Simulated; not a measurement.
# 1T-BiSI monolayer in a perpendicular field

Aim: how the 1T-BiSI monolayer screens a field along its normal, and what the field does to its bands. A positive field points along +c.

Program: an electronic-structure code. Level of theory: plane-wave DFT, PBE-D3(BJ), built-in PAW, in the first sound run; inputs show where later runs differ. Results are calculated unless marked as measured.

## (1) Starting point

The cell holds 3 atoms: 1 I, 1 Bi and 1 S. Cell: a = 4.237 Å, b = 4.237 Å, c = 36.971 Å, α = 90.0°, β = 90.0°, γ = 120.0°. Vacuum lies along c.

## (2) Relaxation

The starting cell is a guess, so the in-plane lattice and the atoms are relaxed first, with the slab cut off from its images along the normal.

The input, input.yaml:

```yaml
crystal:
  lattice:
    - [4.237, 0.0, 0.0]
    - [-2.1185, 3.6693496358, 0.0]
    - [0.0, 0.0, 36.9712880095]
  atoms:
    - { symbol: I, position: [0.6666666667, 0.3333333333, 0.4598162768] }
    - { symbol: Bi, position: [0.0, 0.0, 0.5098325257] }
    - { symbol: S, position: [0.3333333333, 0.6666666667, 0.5401837232] }
  periodic: [true, true, false]
kpoints:
  mp_grid: { grid: [12, 12, 1] }
hamiltonian:
  xc: pbe
  dispersion: d3bj
scf:
  occupations: { method: fermi_dirac, width: 0.05 }
  convergence: { dr2_threshold: 1.0e-09 }
relax:
  f_tol: 0.004
  max_steps: 90
  cell: {}
output:
  write_potential: true
  write_density: true
  volumetric_format: npy
```

On the command line:

```
$ dft run input.yaml --threads 4 --pin off --max-ram 6144MiB --backend cpu --events-out ev --progress --plain --runs-dir out
```

Numbers of over 12 decimals in the logs are rounded to 6 here.

What it wrote:

```text
Warning: relax.cell: scf.convergence.dr2_threshold = 1e-9 eV is looser than the 1.78301521914e-10 eV advised for a relaxation that steers and ends on the stress (1e-10 eV for each atom of the cell: 3, times the square of relax.cell.stress_2d_tol = 0.05 N/m over 13.0 Å (the atoms' height at the walk's start and 5 Å past either face), 3.855e-2 GPa, over a crystal's default 0.05). What an SCF threshold leaves in a stress goes as its square root, and in the free energy as the threshold itself, and one threshold admits the most on a small cell: [figures from the program's tests cut] Set scf.convergence.dr2_threshold to 1.78301521914e-10 eV or tighter. [rest of the remark cut]
Engine: dft, x86_64-unknown-linux-gnu
Pseudopotentials: kind: paw
Pseudopotential: I, paw, valence charge 17, recommended cutoff 420 eV (normal), I.paw
Pseudopotential: Bi, paw, valence charge 15, recommended cutoff 420 eV (normal), Bi.paw
Pseudopotential: S, paw, valence charge 6, recommended cutoff 420 eV (normal), S.paw
Functional definition: PBE
  parameter kappa = 0.804
  parameter beta = 0.066725
  exchange = pbe_x(kappa = kappa, mu = beta*pi^2/3)
  correlation = pbe_c(beta = beta)
Crystal: 3 atoms, lattice volume = 574.794 Å³
Basis set: ecut = 420 eV, 11145 PW (Γ), exchange–correlation on 60×60×500 points (8 copies of the dense FFT grid, shifted against one another)
Bands: 23, of which v1, the nominal top of the filled ones, is band 19 counted from 1 (18 counted from 0)
Symmetry: 6 space group operations
Space group: P3m1 (ITA 156), of the structure as read, at distance tolerance 8.3e-5 Å
k-points: 19 of 144 (time reversal used)
Non-local potential: I, projectors of the file, l = 0: 2, l = 1: 2, l = 2: 2, l = 3: 2
Non-local potential: Bi, projectors of the file, l = 0: 2, l = 1: 2, l = 2: 2, l = 3: 2
Non-local potential: S, projectors of the file, l = 0: 2, l = 1: 2, l = 2: 2
PAW form: soft (Blöchl's): semilocal exchange-correlation on the pseudo side does not see the compensation charge
PAW one-centre angular grid: I, 590 points (default); XC on 64 Gauss nodes
PAW one-centre angular grid: Bi, 590 points (default); XC on 64 Gauss nodes
PAW one-centre angular grid: S, 110 points (default); XC on 64 Gauss nodes
Initial density: superposition of atomic densities (neutral atoms: chi_scale 0, normalization atom), corrected by the library's trained network
Initial wavefunctions: pseudopotential atomic-orbital guess
Functional: x = pbe(κ = 0.804, μ = 0.219515), c = pbe(β = 0.066725)
SCF iter   1: F=—  HF=-20813.127915 eV  |F-HF|=—  |Δ(HF+E_count)|=         —  Δρ=7.26e-4  dr2=3.02e-2  ethr=1.77e-3  ⟨swp⟩=17.8  Hψ=3782  notcnv=0
preconditioner: auto → Resta (q_TF=auto, 1.735 Å⁻¹)  ε∞=1.5  [insulator: Δε(μ)=1.532 eV  Ē_g=9.226 eV  σ=0.050 eV  W_gap=1.00  n_scr=38 (ndim 8)  ℏωp=6.6 eV  f_vac=0.812  D(μ)=0.00/eV (n_scr^D=0)  ε∞_Penn≈1.5  vacuum switching on, ρ_ref=6.2e-3 e/Å³]
SCF iter   2: F=—  HF=-20813.138376 eV  |F-HF|=—  |Δ(HF+E_count)|=   1.05e-2  Δρ=1.43e-3  dr2=1.13e-1  ethr=7.94e-5  ⟨swp⟩=5.0  Hψ=1207  notcnv=0
SCF iter   3: F=—  HF=-20813.126077 eV  |F-HF|=—  |Δ(HF+E_count)|=   1.23e-2  Δρ=2.15e-4  dr2=1.03e-3  ethr=7.94e-5  ⟨swp⟩=4.1  Hψ=735  notcnv=0
SCF iter   4: F=—  HF=-20813.126481 eV  |F-HF|=—  |Δ(HF+E_count)|=   4.05e-4  Δρ=1.09e-4  dr2=8.35e-5  ethr=2.72e-6  ⟨swp⟩=3.1  Hψ=871  notcnv=0
SCF iter   5: F=—  HF=-20813.126549 eV  |F-HF|=—  |Δ(HF+E_count)|=   6.76e-5  Δρ=3.60e-5  dr2=8.94e-6  ethr=2.20e-7  ⟨swp⟩=3.1  Hψ=854  notcnv=0
SCF iter   6: F=—  HF=-20813.126569 eV  |F-HF|=—  |Δ(HF+E_count)|=   2.00e-5  Δρ=1.06e-5  dr2=1.38e-6  ethr=2.35e-8  ⟨swp⟩=3.6  Hψ=986  notcnv=0
SCF iter   7: F=—  HF=-20813.126387 eV  |F-HF|=—  |Δ(HF+E_count)|=   1.82e-4  Δρ=3.65e-6  dr2=1.10e-7  ethr=3.62e-9  ⟨swp⟩=3.3  Hψ=852  notcnv=0
SCF iter   8: F=—  HF=-20813.126387 eV  |F-HF|=—  |Δ(HF+E_count)|=   2.64e-7  Δρ=9.73e-7  dr2=8.13e-9  ethr=2.91e-10  ⟨swp⟩=3.1  Hψ=843  notcnv=0
SCF iter   9: F=-20813.126387 eV  HF=-20813.126387 eV  |F-HF|=4.50e-9  |Δ(HF+E_count)|=   4.48e-8  Δρ=2.38e-7  dr2=2.66e-10  ethr=2.63e-12  ⟨swp⟩=13.1  Hψ=3770  notcnv=0
SCF 1 converged in 9 iterations: F = -20813.126387 eV  dr2 = 2.66e-10
  greatest PAW one-centre occupation: 0.999 electrons in one spin orbital (limit 2), on the I atom at site 0 (counted from 0), in its partial waves of l = 2
relax step   1: F+E_penalty+E_count = -20813.12638688 eV  Δ(F+E_penalty+E_count) = +0.000e0 eV  max|allowed force component| = 1.639e0 eV/Å  Δτ_max = 0.0000 Å  P = +2.335 N/m  Ω = 574.794 Å³  fix = [c, alpha, beta]  reactions: c +0.000 N/m  (9 SCF iters, accepted)
Crystal: 3 atoms, lattice volume = 577.840 Å³
Basis set: ecut = 420 eV, 11253 PW (Γ), exchange–correlation on 60×60×500 points (8 copies of the dense FFT grid, shifted against one another)
Initial density: handed on by an earlier stage of this run
Initial wavefunctions: those handed on with the density
iter 1 solved again at ethr=5.61e-4 eV; its pass at ethr=3.10e-3 eV (dr2=2.13e-1 eV) is discarded
SCF iter   1: F=—  HF=-20813.448660 eV  |F-HF|=—  |Δ(HF+E_count)|=         —  Δρ=2.62e-3  dr2=2.24e-1  ethr=5.61e-4  ⟨swp⟩=2.0  Hψ=3428  notcnv=0
preconditioner: auto → Resta (q_TF=auto, 1.733 Å⁻¹)  ε∞=1.5  [insulator: Δε(μ)=1.774 eV  Ē_g=8.873 eV  σ=0.050 eV  W_gap=1.00  n_scr=38 (ndim 8)  ℏωp=6.6 eV  f_vac=0.803  D(μ)=0.00/eV (n_scr^D=0)  ε∞_Penn≈1.5  vacuum switching on, ρ_ref=5.7e-3 e/Å³]
SCF iter   2: F=—  HF=-20813.517330 eV  |F-HF|=—  |Δ(HF+E_count)|=   6.87e-2  Δρ=4.08e-3  dr2=1.03e0  ethr=5.61e-4  ⟨swp⟩=6.0  Hψ=1314  notcnv=0  recentre
SCF iter   3: F=—  HF=-20813.422188 eV  |F-HF|=—  |Δ(HF+E_count)|=   9.51e-2  Δρ=1.49e-3  dr2=3.27e-2  ethr=5.61e-4  ⟨swp⟩=5.6  Hψ=1170  notcnv=0
SCF iter   4: F=—  HF=-20813.417239 eV  |F-HF|=—  |Δ(HF+E_count)|=   4.95e-3  Δρ=4.17e-4  dr2=6.52e-4  ethr=8.60e-5  ⟨swp⟩=3.4  Hψ=739  notcnv=0
SCF iter   5: F=—  HF=-20813.417163 eV  |F-HF|=—  |Δ(HF+E_count)|=   7.61e-5  Δρ=1.55e-4  dr2=9.30e-5  ethr=1.72e-6  ⟨swp⟩=3.7  Hψ=975  notcnv=0
SCF iter   6: F=—  HF=-20813.417183 eV  |F-HF|=—  |Δ(HF+E_count)|=   1.92e-5  Δρ=3.98e-5  dr2=1.24e-5  ethr=2.45e-7  ⟨swp⟩=3.1  Hψ=925  notcnv=0
SCF iter   7: F=—  HF=-20813.417178 eV  |F-HF|=—  |Δ(HF+E_count)|=   4.26e-6  Δρ=1.58e-5  dr2=1.34e-6  ethr=3.26e-8  ⟨swp⟩=2.7  Hψ=735  notcnv=0
SCF iter   8: F=—  HF=-20813.417000 eV  |F-HF|=—  |Δ(HF+E_count)|=   1.79e-4  Δρ=3.50e-6  dr2=1.12e-7  ethr=3.51e-9  ⟨swp⟩=3.1  Hψ=777  notcnv=0
SCF iter   9: F=—  HF=-20813.417000 eV  |F-HF|=—  |Δ(HF+E_count)|=   5.94e-8  Δρ=9.85e-7  dr2=3.88e-9  ethr=2.95e-10  ⟨swp⟩=2.9  Hψ=811  notcnv=0
[...]
SCF iter   5: F=—  HF=-20813.431628 eV  |F-HF|=—  |Δ(HF+E_count)|=   1.11e-4  Δρ=6.38e-5  dr2=5.19e-5  ethr=3.08e-6  ⟨swp⟩=2.0  Hψ=543  notcnv=0
SCF iter   6: F=—  HF=-20813.431578 eV  |F-HF|=—  |Δ(HF+E_count)|=   5.07e-5  Δρ=1.99e-5  dr2=1.51e-6  ethr=1.36e-7  ⟨swp⟩=2.8  Hψ=707  notcnv=0
SCF iter   7: F=—  HF=-20813.431399 eV  |F-HF|=—  |Δ(HF+E_count)|=   1.79e-4  Δρ=5.00e-6  dr2=3.05e-7  ethr=3.97e-9  ⟨swp⟩=3.3  Hψ=889  notcnv=0
SCF iter   8: F=—  HF=-20813.431399 eV  |F-HF|=—  |Δ(HF+E_count)|=   1.58e-8  Δρ=1.04e-6  dr2=8.36e-9  ethr=8.04e-10  ⟨swp⟩=3.2  Hψ=893  notcnv=0
SCF iter   9: F=-20813.431399 eV  HF=-20813.431399 eV  |F-HF|=2.82e-9  |Δ(HF+E_count)|=   1.01e-8  Δρ=4.00e-7  dr2=6.11e-10  ethr=2.63e-12  ⟨swp⟩=10.5  Hψ=3917  notcnv=0
SCF 3 converged in 9 iterations: F = -20813.431399 eV  dr2 = 6.11e-10
relax step   3: F+E_penalty+E_count = -20813.43139918 eV  Δ(F+E_penalty+E_count) = -1.440e-2 eV  max|allowed force component| = 2.635e-1 eV/Å  Δτ_max = 0.0659 Å  P = -1.182 N/m  Ω = 576.749 Å³  energy of the carried Pulay correction = -4.708e-5 eV  fix = [c, alpha, beta]  reactions: c -0.000 N/m  (9 SCF iters, accepted)
[...]
relax step   4: F+E_penalty+E_count = -20813.45655832 eV  Δ(F+E_penalty+E_count) = -2.516e-2 eV  max|allowed force component| = 3.924e-2 eV/Å  Δτ_max = 0.0371 Å  P = -0.694 N/m  Ω = 563.195 Å³  energy of the carried Pulay correction = +2.827e-4 eV  fix = [c, alpha, beta]  reactions: c -0.000 N/m  (10 SCF iters, accepted)
[...]
relax step   5: F+E_penalty+E_count = -20813.46670540 eV  Δ(F+E_penalty+E_count) = -1.015e-2 eV  max|allowed force component| = 6.028e-2 eV/Å  Δτ_max = 0.0368 Å  P = -0.023 N/m  Ω = 546.295 Å³  energy of the carried Pulay correction = +7.050e-4 eV  fix = [c, alpha, beta]  reactions: c -0.000 N/m  (10 SCF iters, accepted)
[...]
relax step   6: F+E_penalty+E_count = -20813.46693124 eV  Δ(F+E_penalty+E_count) = -2.258e-4 eV  max|allowed force component| = 1.185e-2 eV/Å  Δτ_max = 0.0042 Å  P = -0.015 N/m  Ω = 546.388 Å³  energy of the carried Pulay correction = +7.027e-4 eV  fix = [c, alpha, beta]  reactions: c -0.000 N/m  (8 SCF iters, accepted)
[...]
relax step   7: F+E_penalty+E_count = -20813.46694828 eV  Δ(F+E_penalty+E_count) = -1.704e-5 eV  max|allowed force component| = 2.928e-4 eV/Å  Δτ_max = 0.0012 Å  P = +0.001 N/m  Ω = 546.237 Å³  energy of the carried Pulay correction = +7.065e-4 eV  fix = [c, alpha, beta]  reactions: c +0.000 N/m  (7 SCF iters, accepted)
Initial wavefunctions: pseudopotential atomic-orbital guess (no wavefunctions were taken with the density)
iter 1 solved again at ethr=3.49e-6 eV; its pass at ethr=3.10e-3 eV (dr2=1.33e-3 eV) is discarded
SCF iter   1: F=—  HF=-20813.466301 eV  |F-HF|=—  |Δ(HF+E_count)|=         —  Δρ=2.21e-5  dr2=5.08e-7  ethr=3.49e-6  ⟨swp⟩=4.7  Hψ=5041  notcnv=0
eigensolver tolerance schedule: the retry pair's looser diagonalisation over-reported the residual by 2608.47 of it (diagonalisation noise at an unbounded share of the residual, at the tolerance the schedule requests for it); recorded, not acted on — ethr = c·dr2/N_el stays at c = 1.0e-1
preconditioner: auto → Resta (q_TF=auto, 1.750 Å⁻¹)  ε∞=1.6  [insulator: Δε(μ)=2.031 eV  Ē_g=8.830 eV  σ=0.050 eV  W_gap=1.00  n_scr=20 (ndim 8)  ℏωp=6.7 eV  f_vac=0.798  D(μ)=0.00/eV (n_scr^D=0)  ε∞_Penn≈1.6  vacuum switching on, ρ_ref=5.7e-3 e/Å³]
SCF iter   2: F=—  HF=-20813.466287 eV  |F-HF|=—  |Δ(HF+E_count)|=   1.35e-5  Δρ=1.02e-5  dr2=1.19e-7  ethr=1.34e-9  ⟨swp⟩=6.2  Hψ=1633  notcnv=0
SCF iter   3: F=—  HF=-20813.466287 eV  |F-HF|=—  |Δ(HF+E_count)|=   1.74e-7  Δρ=3.52e-6  dr2=5.17e-7  ethr=3.12e-10  ⟨swp⟩=3.7  Hψ=976  notcnv=0  recentre
SCF iter   4: F=—  HF=-20813.466287 eV  |F-HF|=—  |Δ(HF+E_count)|=   4.10e-8  Δρ=2.12e-6  dr2=9.37e-8  ethr=3.12e-10  ⟨swp⟩=3.1  Hψ=833  notcnv=0
SCF iter   5: F=—  HF=-20813.466287 eV  |F-HF|=—  |Δ(HF+E_count)|=   4.05e-9  Δρ=1.01e-6  dr2=2.32e-9  ethr=2.46e-10  ⟨swp⟩=1.7  Hψ=467  notcnv=0
SCF iter   6: F=-20813.466287 eV  HF=-20813.466287 eV  |F-HF|=1.27e-10  |Δ(HF+E_count)|=   1.28e-9  Δρ=2.38e-7  dr2=9.75e-11  ethr=2.63e-12  ⟨swp⟩=18.2  Hψ=4241  notcnv=0
SCF 8 converged in 6 iterations: F = -20813.466287 eV  dr2 = 9.75e-11
relax step   8: F+E_penalty+E_count = -20813.46628720 eV  Δ(F+E_penalty+E_count) = +6.611e-4 eV  max|allowed force component| = 4.389e-4 eV/Å  Δτ_max = 0.0000 Å  P = -0.000 N/m  Ω = 546.237 Å³  fix = [c, alpha, beta]  reactions: c -0.000 N/m  stress off target by 2.11e-4 N/m on what of the cell is left free  SCF on the basis re-selected at this cell (its energy is not comparable with the rows above)  (6 SCF iters)
basis re-selected at this cell: Δ(F+E_penalty+E_count) = +6.611e-4 eV, ΔP = -0.001 N/m vs the last step (what re-selecting the basis moved, of the pressure what is left beyond the Pulay correction that the steps carried, after the strain that the cell walked since its last selection, with what the two solves' SCF thresholds leave and, on support functions, any second-order correction that the steps lacked; it is no m [...]
WARN: The output density's exchange-correlation potential varies sharply where the density is thin. Do not read a vacuum level from v_tot or v_xc, or from such a field of the output density. On a cell that repeats whose density bears no net charge and no dipole along the vacuum's axis use v_es (v_loc + v_h of the components); under efield.dipole_correction with no amplitude use v_es + v_field, which holds any externa [...]
SCF converged after 6 iterations
Free energy (F): -20813.466287 eV
Harris-Foulkes:  -20813.466287 eV  (|F-HF|=1.27e-10)
Internal energy: -20813.466287 eV  (E = F + TS)
E sigma→0 (E₀):  -20813.466287 eV
Fermi energy:    -5.208085 eV
--- Per-component energies (eV) ---
  E_band       = -987.150993
  E_kinetic    = 594.885727
  E_local      = -70513.352684  (includes V_loc(G=0)·N_el)
  E_nonlocal   = 499.840051
  E_hartree    = 34748.875677
  E_xc         = -376.472643
  E_vxc        = -359.894503  (∫ρ·V_xc dr)
  E_paw        = -16078.627190  (= ΣΔE_a)
  E_vpaw       = -706.380059  (= ΣTr[D̂ρ^β])
  E_aug_tail   = -0.000439  (compensation charges beyond the density's cutoff)
  E_ewald      = 30312.131020
  E_disp       = -0.745806  (pairwise vdW)
  E_smearing   = -0.000000  (= −TS)
  E_closure    = 0.000000  (closes the sum)
  Σ components = -20813.466287   (vs F -20813.466287, Δ=0.00e0)
--- Forces (eV/Å), atoms counted from 1 ---
  atom   1  I      0.00000000     0.00000000    -0.00023371
  atom   2  Bi     0.00000000     0.00000000    -0.00020469
  atom   3  S      0.00000000    -0.00000000     0.00043908
  max |Σ_I F_I| component: 6.74e-7 eV/Å
--- 2D stress c σ (N/m, compression-positive) ---
       -0.000211      -0.000000       0.000000
        0.000000      -0.000211      -0.000000
        0.000000      -0.000000      -0.000000
  P = ½ c Tr σ = -0.0002 N/m
--- Band table (eV; the first three rows and the last of 19) ---
  k-point 0: bands = [... 15 lower, -7.6460, -6.7791, -6.5181, -6.5181, -4.2708, -3.3936, -3.3936, -0.7397]
  k-point 1: bands = [... 15 lower, -7.6298, -6.8712, -6.5417, -6.5087, -4.0908, -3.3771, -3.2828, -0.6268]
  k-point 2: bands = [... 15 lower, -7.7353, -7.3558, -6.6161, -6.3153, -3.9980, -3.0170, -3.0149, -0.4001]
  k-point 18: bands = [... 15 lower, -9.2096, -7.4694, -7.4550, -6.6514, -2.6844, -2.6161, -2.2347, 1.3548]
--- Relaxed structure (7 steps of the walk, 7 accepted, 1 SCFs on fresh bases) ---
  F+E_penalty+E_count = -20813.46628720 eV   max|allowed force component| = 4.389e-4 eV/Å   (the final SCF, on the basis selected at the relaxed cell)
  cell:  # Å, volume = 546.2374 Å³
    - [4.130410, -3.9446388813547914e-18, 0]
    - [-2.065205, 3.577040, 0]
    - [0, 0, 36.9712880095]
  atoms:
    - { symbol: I, position: [0.666667, 0.333333, 0.451546] }
    - { symbol: Bi, position: [9.086429845097485e-19, 0, 0.510770] }
    - { symbol: S, position: [0.333333, 0.666667, 0.547516] }
```

Elapsed: 20 s, on 4 threads of AMD EPYC 9R45, shared host; peak memory 1 GiB; 74 s of CPU time.

Step by step:

| step | energy less that of the first step (eV) | largest force component (eV/Å) | volume (Å³) |
| --- | --- | --- | --- |
| 1 | 0.0000 | 1.6394 | 574.79 |
| 2 | -0.2906 | 0.3240 | 577.84 |
| 3 | -0.3050 | 0.2635 | 576.75 |
| 4 | -0.3302 | 0.0392 | 563.19 |
| 5 | -0.3403 | 0.0603 | 546.29 |
| 6 | -0.3405 | 0.0119 | 546.39 |
| 7 | -0.3406 | 0.0003 | 546.24 |
| 8* | -0.3399 | 0.0004 | 546.24 |

Relaxation steps marked * repeat the geometry before them on a plane-wave basis chosen anew for their cell, so energy and pressure can jump there.

The run keeps the 6 symmetry operations that it works with, so distortions that break them were not tested.

```
cell as run  before  after  change
      a (Å)   4.237  4.130  -2.5 %
      b (Å)   4.237  4.130  -2.5 %
```

The atoms that moved most (Å, along periodic axes as changes of fractional coordinates times the final cell, across vacuum about the mean position):

```csv
atom,dx,dy,dz,length
I1,0.000,0.000,-0.306,0.306
S3,0.000,0.000,0.271,0.271
Bi2,0.000,0.000,0.035,0.035
```

Final coordinates:

```xyz
3
Lattice="4.1304 0.0000 0.0000 -2.0652 3.5770 0.0000 0.0000 0.0000 36.9713" Properties=species:S:1:pos:R:3
I     2.0652    1.1923   16.6942
Bi    0.0000    0.0000   18.8838
S     0.0000    2.3847   20.2424
```

This step gave:

```yaml
gap_on_the_k_mesh: 2.031 eV
```

The lattice constant a goes from 4.237 to 4.130 Å.

[end of part 1 of 4]

[Logs are printed without paths, hosts, clocks, repeated set-up lines and the standing remarks that a program may print on its own settings, such as how far it seeks lower states.]

[Hosts, paths, dates, database ids (printed as entryN), source tags and the programs' standing remarks are cut or masked in the printed files.]

[Maps of the electrostatic potential energy from the program leave out the sawtooth potential of an applied field or a dipole correction, so their vacuum need not be flat; planar profiles and work functions include it.]
